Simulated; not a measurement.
# Current across vacuum gaps: Al(110) / 3.5 Å vacuum / Al(110) and others

The current across several gaps between the same faces, first Al(110) / 3.5 Å vacuum / Al(110).

Method: plane-wave DFT, PBE, PAW files; density and current solved under bias between two reservoirs (Landauer), atoms on ideal sites.

## Step 1: The starting structure

The cell holds 34 atoms: 34 Al. Its edges and angles: a = 2.862 Å, b = 4.048 Å, c = 63.298 Å, α = 90.0°, β = 90.0°, γ = 90.0°. It derives from Al. Regions: left lead, 17 atoms (17 Al); right lead, 17 atoms (17 Al). Vacuum lies along c.

## Step 2: The sweep at 3.5 Å

The density is solved on a 7×5 mesh with one point along the slab's normal, since vacuum closes the cell; the transmission takes a finer 14×10 mesh, because tunnelling weighs small parts of the zone. The current is taken at 300 K, and the energy step of 0.036 eV resolves that Fermi function; the density is filled with the wider smearing of 0.1 eV, which the coarser mesh needs. The outer part of each lead acts as a reservoir.

Contents of input.yaml:

```yaml
crystal:
  lattice:
    - [2.862347037, 0.0, 0.0]
    - [0.0, 4.04797, 0.0]
    - [0.0, 0.0, 63.2975525926]
  atoms:
    - { symbol: Al, position: [0.0, 0.0, 0.1105887939] }
    - { symbol: Al, position: [0.5, 0.5, 0.1331990444] }
    - { symbol: Al, position: [0.0, 0.0, 0.1558092949] }
    - { symbol: Al, position: [0.5, 0.5, 0.1784195454] }
    - { symbol: Al, position: [0.0, 0.0, 0.2010297958] }
    - { symbol: Al, position: [0.5, 0.5, 0.2236400463] }
    - { symbol: Al, position: [0.0, 0.0, 0.2462502968] }
    - { symbol: Al, position: [0.5, 0.5, 0.2688605472] }
    - { symbol: Al, position: [0.0, 0.0, 0.2914707977] }
    - { symbol: Al, position: [0.5, 0.5, 0.3140810482] }
    - { symbol: Al, position: [0.0, 0.0, 0.3366912987] }
    - { symbol: Al, position: [0.5, 0.5, 0.3593015491] }
    - { symbol: Al, position: [0.0, 0.0, 0.3819117996] }
    - { symbol: Al, position: [0.5, 0.5, 0.4045220501] }
    - { symbol: Al, position: [0.0, 0.0, 0.4271323006] }
    - { symbol: Al, position: [0.5, 0.5, 0.449742551] }
    - { symbol: Al, position: [0.0, 0.0, 0.4723528015] }
    - { symbol: Al, position: [0.0, 0.0, 0.5276471985] }
    - { symbol: Al, position: [0.5, 0.5, 0.550257449] }
    - { symbol: Al, position: [0.0, 0.0, 0.5728676994] }
    - { symbol: Al, position: [0.5, 0.5, 0.5954779499] }
    - { symbol: Al, position: [0.0, 0.0, 0.6180882004] }
    - { symbol: Al, position: [0.5, 0.5, 0.6406984509] }
    - { symbol: Al, position: [0.0, 0.0, 0.6633087013] }
    - { symbol: Al, position: [0.5, 0.5, 0.6859189518] }
    - { symbol: Al, position: [0.0, 0.0, 0.7085292023] }
    - { symbol: Al, position: [0.5, 0.5, 0.7311394528] }
    - { symbol: Al, position: [0.0, 0.0, 0.7537497032] }
    - { symbol: Al, position: [0.5, 0.5, 0.7763599537] }
    - { symbol: Al, position: [0.0, 0.0, 0.7989702042] }
    - { symbol: Al, position: [0.5, 0.5, 0.8215804546] }
    - { symbol: Al, position: [0.0, 0.0, 0.8441907051] }
    - { symbol: Al, position: [0.5, 0.5, 0.8668009556] }
    - { symbol: Al, position: [0.0, 0.0, 0.8894112061] }
kpoints:
  mp_grid: { grid: [7, 5, 1] }
hamiltonian:
  xc: pbe
scf:
  occupations: { method: fermi_dirac, width: 0.1 }
  max_iter: 80
output:
  current_voltage:
    leads: [[7, 9], [24, 26]]
    bias: [0.25, 0.5, 1.0]
    kmesh: [14, 10]
    de: 0.036
    electrode_ends: [16, 17]
  write_potential: true
  write_density: true
  volumetric_format: npy
  elf: true
```

Launch:

```bash
$ dft run input.yaml --threads 8 --pin off --max-ram 14336MiB --backend cpu --events-out ev --progress --plain --runs-dir out
```

Numbers of over 12 decimals in the logs are rounded to 6 here.

The log of the run:

```text
Engine: dft, aarch64-unknown-linux-gnu
Pseudopotentials: kind: paw
Pseudopotential: Al, paw, valence charge 3, recommended cutoff 420 eV (normal), Al.paw
Functional definition: PBE
  parameter kappa = 0.804
  parameter beta = 0.066725
  exchange = pbe_x(kappa = kappa, mu = beta*pi^2/3)
  correlation = pbe_c(beta = beta)
Crystal: 34 atoms, lattice volume = 733.409 Å³
Basis set: ecut = 420 eV, 14363 PW (Γ)
Bands: 85, of which v1, the nominal top of the filled ones, is band 51 counted from 1 (50 counted from 0)
Symmetry: 8 space group operations
Space group: Pmmm (ITA 47), of the structure as read, at distance tolerance 9.0e-5 Å
k-points: 12 of 35
Non-local potential: Al, projectors of the file, l = 0: 2, l = 1: 2, l = 2: 1
PAW form: soft (Blöchl's): semilocal exchange-correlation on the pseudo side does not see the compensation charge
PAW one-centre angular grid: Al, 110 points (default); XC on 64 Gauss nodes
Initial density: superposition of atomic densities (neutral atoms: chi_scale 0, normalization atom), corrected by the library's trained network
Initial wavefunctions: pseudopotential atomic-orbital guess
Functional: x = pbe(κ = 0.804, μ = 0.219515), c = pbe(β = 0.066725)
SCF iter   1: F=—  HF=-18273.051814 eV  |F-HF|=—  |Δ(HF+E_count)|=         —  Δρ=1.42e-3  dr2=7.37e-1  ethr=1.77e-3  ⟨swp⟩=11.6  Hψ=6252  notcnv=0  defer=27
preconditioner: auto → LDOS  [metal: Δε(μ)=0.055 eV  Ē_g=6.684 eV  σ=0.100 eV  W_gap=0.14  n_scr=88 (ndim 8)  ℏωp=13.8 eV  f_vac=0.159  D(μ)=12.72/eV (n_scr^D=68)  β→1.0]
SCF iter   2: F=—  HF=-18273.044694 eV  |F-HF|=—  |Δ(HF+E_count)|=   7.12e-3  Δρ=3.94e-4  dr2=1.61e-2  ethr=7.23e-4  ⟨swp⟩=2.1  Hψ=1196  notcnv=0  defer=40
SCF iter   3: F=—  HF=-18273.045139 eV  |F-HF|=—  |Δ(HF+E_count)|=   4.45e-4  Δρ=8.37e-5  dr2=2.66e-4  ethr=1.58e-5  ⟨swp⟩=2.0  Hψ=1310  notcnv=0  defer=40
SCF iter   4: F=—  HF=-18273.045200 eV  |F-HF|=—  |Δ(HF+E_count)|=   6.04e-5  Δρ=2.38e-5  dr2=1.55e-5  ethr=2.61e-7  ⟨swp⟩=2.8  Hψ=1596  notcnv=0  defer=40
SCF iter   5: F=—  HF=-18273.045285 eV  |F-HF|=—  |Δ(HF+E_count)|=   8.49e-5  Δρ=7.16e-6  dr2=1.20e-6  ethr=1.52e-8  ⟨swp⟩=2.5  Hψ=1637  notcnv=0  defer=39
SCF iter   6: F=-18273.045285 eV  HF=-18273.045285 eV  |F-HF|=1.08e-8  |Δ(HF+E_count)|=   9.16e-9  Δρ=1.47e-6  dr2=3.38e-8  ethr=9.80e-11  ⟨swp⟩=24.8  Hψ=5455  notcnv=0
the search or the solves at the SCF's close seem to have found levels that the self-consistency loop had missed (the run counts 1). By its estimate they hold under 1e-12 electrons; where the run keeps them, the occupations were computed again with them
SCF 1 converged in 6 iterations: F = -18273.045285 eV  dr2 = 3.38e-8
  greatest PAW one-centre occupation: 0.481 electrons in one spin orbital (limit 2), on the Al atom at site 33 (counted from 0), in its partial waves of l = 0
bias +0 V, iteration  1: dr2 1.20e-2 eV, mean Fermi level 5.1584 eV
bias +0 V, iteration  2: dr2 2.60e-4 eV, mean Fermi level 5.1575 eV
bias +0 V, iteration  3: dr2 1.34e-5 eV, mean Fermi level 5.1573 eV
bias +0 V, iteration  4: dr2 3.95e-7 eV, mean Fermi level 5.1572 eV
bias +0 V, iteration  5: dr2 3.69e-8 eV, mean Fermi level 5.1571 eV
bias +0.25 V, iteration  1: dr2 2.29e1 eV, mean Fermi level 5.1532 eV
bias +0.25 V, iteration  2: dr2 1.32e-1 eV, mean Fermi level 5.1582 eV
bias +0.25 V, iteration  3: dr2 1.33e-3 eV, mean Fermi level 5.1587 eV
bias +0.25 V, iteration  4: dr2 9.80e-6 eV, mean Fermi level 5.1587 eV
bias +0.25 V, iteration  5: dr2 5.98e-6 eV, mean Fermi level 5.1587 eV
bias +0.25 V, iteration  6: dr2 4.30e-7 eV, mean Fermi level 5.1587 eV
bias +0.25 V, iteration  7: dr2 5.30e-8 eV, mean Fermi level 5.1587 eV
bias +0.5 V, iteration  1: dr2 3.34e-2 eV, mean Fermi level 5.1608 eV
bias +0.5 V, iteration  2: dr2 7.08e-4 eV, mean Fermi level 5.1609 eV
bias +0.5 V, iteration  3: dr2 2.07e-5 eV, mean Fermi level 5.1609 eV
bias +0.5 V, iteration  4: dr2 1.03e-6 eV, mean Fermi level 5.1609 eV
bias +0.5 V, iteration  5: dr2 1.32e-7 eV, mean Fermi level 5.1609 eV
bias +0.5 V, iteration  6: dr2 1.15e-8 eV, mean Fermi level 5.1609 eV
bias +1 V, iteration  1: dr2 2.21e-1 eV, mean Fermi level 5.1657 eV
bias +1 V, iteration  2: dr2 2.19e-2 eV, mean Fermi level 5.1656 eV
bias +1 V, iteration  3: dr2 6.51e-4 eV, mean Fermi level 5.1653 eV
bias +1 V, iteration  4: dr2 1.63e-5 eV, mean Fermi level 5.1653 eV
bias +1 V, iteration  5: dr2 1.96e-6 eV, mean Fermi level 5.1653 eV
bias +1 V, iteration  6: dr2 4.50e-7 eV, mean Fermi level 5.1653 eV
bias +1 V, iteration  7: dr2 7.23e-9 eV, mean Fermi level 5.1653 eV
transmission: 140 of 1392 steps passed
transmission: 285 of 1392 steps passed
[...]
transmission: 1392 of 1392 steps passed
WARN: The output density's exchange-correlation potential varies sharply where the density is thin. Do not read a vacuum level from v_tot or v_xc, or from such a field of the output density. On a cell that repeats whose density bears no net charge and no dipole along the vacuum's axis use v_es (v_loc + v_h of the components); under efield.dipole_correction with no amplitude use v_es + v_field, which holds any externa [...]
SCF converged after 6 iterations
Free energy (F): -18273.045285 eV
Harris-Foulkes:  -18273.045285 eV  (|F-HF|=1.08e-8)
Internal energy: -18272.615993 eV  (E = F + TS)
E sigma→0 (E₀):  -18272.830639 eV
Entropy (-TS):   -0.429292 eV (-12.626 meV/atom)
Fermi energy:    5.157671 eV
--- Per-component energies (eV) ---
  E_band       = 87.997399
  E_kinetic    = 756.816082
  E_local      = -28697.444311  (includes V_loc(G=0)·N_el)
  E_nonlocal   = 352.099672
  E_hartree    = 14386.154712
  E_xc         = -1341.558251
  E_vxc        = -972.017120  (∫ρ·V_xc dr)
  E_paw        = -15888.566746  (= ΣΔE_a)
  E_vpaw       = -123.756204  (= ΣTr[D̂ρ^β])
  E_aug_tail   = -0.000075  (compensation charges beyond the density's cutoff)
  E_ewald      = 12159.882923
  E_smearing   = -0.429292  (= −TS)
  E_closure    = 0.000000  (closes the sum)
  Σ components = -18273.045285   (vs F -18273.045285, Δ=0.00e0)
--- Band table (eV; the first three rows and the last of 12) ---
  k-point 0: bands = [... 47 lower, 4.5737, 4.8837, 4.9043, 4.9138, 5.0396, 5.2746, 5.6743, 5.6775, ... 30 higher]
  k-point 1: bands = [... 47 lower, 5.3511, 5.4219, 5.9051, 6.3360, 6.4900, 6.6596, 6.7702, 6.7704, ... 30 higher]
  k-point 2: bands = [... 47 lower, 4.6567, 4.7404, 5.0515, 5.5946, 5.9213, 5.9303, 6.3075, 6.8059, ... 30 higher]
  k-point 11: bands = [... 47 lower, 3.2726, 3.4415, 3.4476, 3.7209, 3.8053, 3.8104, 3.8404, 3.8443, ... 30 higher]
--- Current–voltage curve ---
  leads      : [7, 9] from 7.00 to 29.90 and [24, 26] from 33.40 to 56.30 Å, reservoirs outside 21.57 and 41.73
  electrodes : end at 29.90 and 33.40 Å
  density    : 151 bands, filled at a thermal energy of 1.000e-1 eV; current at 300 K
  bias (V)   current (A)   every other point   every other energy   edges, levels   drop (V)   electrons moved   misfit (meV)   iterations
        +0      0.0000e0            0.0000e0             0.0000e0        0.0000e0     +0.000            0.00e0           27.5   5
     +0.25     1.3557e-5           1.3191e-5            1.3582e-5       1.0557e-8     +0.173           3.09e-3           33.2   7
      +0.5     2.5568e-5           2.4504e-5            2.5584e-5       5.6371e-8     +0.359           7.34e-3           38.1   6
        +1     4.7951e-5           4.7658e-5            4.7959e-5       2.0832e-8     +0.745           1.82e-2           43.2   7
  At 0 V the conductance is 5.7458e-5 S, 4.9590e14 S/m².
```

The job ended after 7.6 min (8 threads of Arm Neoverse V1, shared host; peak memory 5.7 GiB; 51 min of CPU time).

Numbers from this step:

- free energy: -18273.0453 eV
- energy at zero smearing: -18272.8306 eV
- Fermi energy: 5.158 eV
- conductance at 0 V: 4.96e14 S/m²
- conductance at 0 V per cell: 0.7416 G₀
- current at 0.25 V: 1.36e-5 A
- voltage drop at 0.25 V: 0.1732 V
- current at 0.5 V: 2.56e-5 A
- voltage drop at 0.5 V: 0.3587 V
- current at 1 V: 4.80e-5 A
- voltage drop at 1 V: 0.7454 V
- cell area: 11.59 Å²
- I/V at the lowest positive bias, per cell: 0.6999 G₀

Cell area 11.587 Å². Current through one cell, I against bias:

```
bias (V)  current through one cell, I (μA)
   0.000                                 0
   0.250                              13.6
   0.500                              25.6
   1.000                              48.0
```

Curves for up to five of the biases; the window between the two Fermi levels is ±V/2. Transmission per spin, zone mean against energy, zero at the mean Fermi level; read off at these points:

```
energy (eV)    0 V  0.25 V  0.5 V    1 V
     -0.792      -       -      -  0.560
     -0.684      -       -      -  0.569
     -0.576      -       -      -  0.582
     -0.468      -       -  0.612  0.620
     -0.324      -   0.645  0.623  0.628
     -0.216  0.701   0.676  0.657  0.621
     -0.108  0.698   0.700  0.661  0.579
     -0.036  0.752   0.713  0.680  0.581
      0.000  0.749   0.698  0.654  0.569
      0.108  0.795   0.701  0.641  0.601
      0.144  0.828   0.751  0.653  0.591
      0.216  0.800   0.754  0.684  0.610
      0.324      -   0.770  0.738  0.657
      0.468      -       -  0.690  0.696
      0.576      -       -      -  0.719
      0.684      -       -      -  0.712
      0.792      -       -      -  0.759
```

Open channels of the leads at 0 V, zone mean against energy, zero at the Fermi level:

```
energy (eV)  channels left  channels right
     -0.288           2.08            2.08
     -0.252           2.11            2.11
     -0.216           2.15            2.15
     -0.180           2.12            2.12
     -0.144           2.09            2.09
     -0.108           2.08            2.08
     -0.072           2.11            2.11
     -0.036           2.16            2.16
      0.000           2.22            2.22
      0.036           2.22            2.22
      0.072           2.34            2.34
      0.108           2.31            2.31
      0.144           2.38            2.38
      0.180           2.32            2.32
      0.216           2.34            2.34
      0.252           2.31            2.31
      0.288           2.19            2.19
```

Hartree potential energy less that at 0 V, planar mean against z:

```
z (Å)  0.25 V (eV)  0.5 V (eV)  1 V (eV)
  0.0     -0.00503    -0.00871  -0.00776
  2.5       0.0525       0.107     0.224
  5.0        0.107       0.216     0.440
  7.5        0.121       0.244     0.490
 10.0        0.119       0.239     0.482
 12.5        0.112       0.226     0.458
 15.0        0.104       0.213     0.436
 17.5       0.0977       0.199     0.407
 20.0       0.0898       0.183     0.378
 22.5       0.0854       0.180     0.375
 25.0       0.0841       0.174     0.368
 27.5       0.0719       0.153     0.317
 30.0       0.0641       0.134     0.280
 32.5      -0.0441      -0.109    -0.262
 35.0      -0.0620      -0.137    -0.315
 37.5      -0.0745      -0.155    -0.334
 40.0      -0.0777      -0.163    -0.349
 42.5      -0.0874      -0.180    -0.374
 45.0      -0.0916      -0.185    -0.378
 47.5      -0.0999      -0.202    -0.408
 50.0       -0.112      -0.224    -0.449
 52.5       -0.115      -0.230    -0.461
 55.0       -0.120      -0.240    -0.481
 57.5       -0.123      -0.245    -0.486
 60.0      -0.0807      -0.161    -0.314
 62.5      -0.0234     -0.0457   -0.0819
```

Valence density in the ca plane at fractional y = 0.000, with atoms of Al within 0.2 Å of it. It is the smooth field of the valence electrons, not physical close to the nuclei.

Ten even steps from '0' (0.00 e/Å³) to '9' (0.22 e/Å³), each cell a mean:
```
48989743489897435898973359988633574200000000
78878876787788767877887688778877863100000000
97666899976568998766789987656899853100000000
87555789865557898655679976556799752100000000
87656799875567998755689986556899852100000000
88767888887678888866788888667889863100000000
58888854688887546888975469888755674100000000
37999733489996334899963359999533564200000000
```
Columns run along c (16.0 Å, from fractional 0.72 to 0.97 of the cell), rows up along a (2.9 Å). Atoms in or near the plane, at fractional coordinates: Al at (0.75, 0.00), Al at (0.80, 0.00), Al at (0.84, 0.00), Al at (0.89, 0.00).

Electrostatic potential energy in the ca plane at fractional y = 0.000, with atoms of Al within 0.2 Å of it. With pseudopotentials it is smooth inside the atoms' cores, unlike the true potential.

Values in units of 1e0 eV, 5 rows by 16 columns, each cell a mean:
```
-6.9  0.7 -8.6 -5.4 -1.5 -8.3 -3.4 -3.8 -8.3 -1.0 -5.7 -8.7  1.9  8.7  9.2  9.2
 1.2  5.6 -3.5  2.6  4.8 -4.0  3.9  3.7 -4.0  5.0  2.4 -3.2  6.3  8.9  9.2  9.2
 5.3  6.9  3.6  5.8  6.6  3.5  6.3  6.2  3.4  6.7  5.7  3.9  7.7  9.0  9.2  9.2
-2.5  4.2 -8.4 -0.5  2.9 -9.0  1.4  1.2 -9.0  3.2 -0.8 -8.2  5.0  8.9  9.2  9.2
-6.9 -0.5 -5.5 -6.1 -2.8 -4.7 -4.6 -4.8 -4.7 -2.3 -6.3 -5.8  0.7  8.6  9.2  9.2
```
Columns run along c (16.0 Å, from fractional 0.72 to 0.97 of the cell; values clipped at the 3rd and 97th percentile), rows up along a (2.9 Å). Atoms in or near the plane, at fractional coordinates: Al at (0.75, 0.00), Al at (0.80, 0.00), Al at (0.84, 0.00), Al at (0.89, 0.00).

ELF in the ca plane at fractional y = 0.000, with atoms of Al within 0.2 Å of it. It is the smooth field of the valence electrons, not physical close to the nuclei.

Ten even steps from '0' (0.00) to '9' (0.87), each cell a mean:
```
04666301146663010566620115765112499863100000
35555532355555323555552245545435899752100000
65434566653345666433466654334579998631000000
64323467643235676422356654223579987531000000
64323567643235676433456654323579997531000000
55444555554445555544555455444567998742000000
14666410156663102566630026655212699863100000
03777312147762120577621215765144399964100000
```
Columns run along c (16.0 Å, from fractional 0.72 to 0.97 of the cell), rows up along a (2.9 Å). Atoms in or near the plane, at fractional coordinates: Al at (0.75, 0.00), Al at (0.80, 0.00), Al at (0.84, 0.00), Al at (0.89, 0.00).

I/V at 0.25 V is 0.6999 G0 per cell.

By hand: at 1 V the transmission averages 0.618 per spin between −V/2 and V/2, so I ≈ G0 T V = 7.748×10⁻⁵ S × 0.618 × 1 V = 4.8e-5 A, against 4.8e-5 A from the program's sum.

(Continued in part 2 of 2.)

[Logs are printed without paths, hosts, clocks, repeated set-up lines and the standing remarks that a program may print on its own settings, such as how far it seeks lower states.]

[Hosts, paths, dates, database ids (printed as entryN), source tags and the programs' standing remarks are cut or masked in the printed files.]
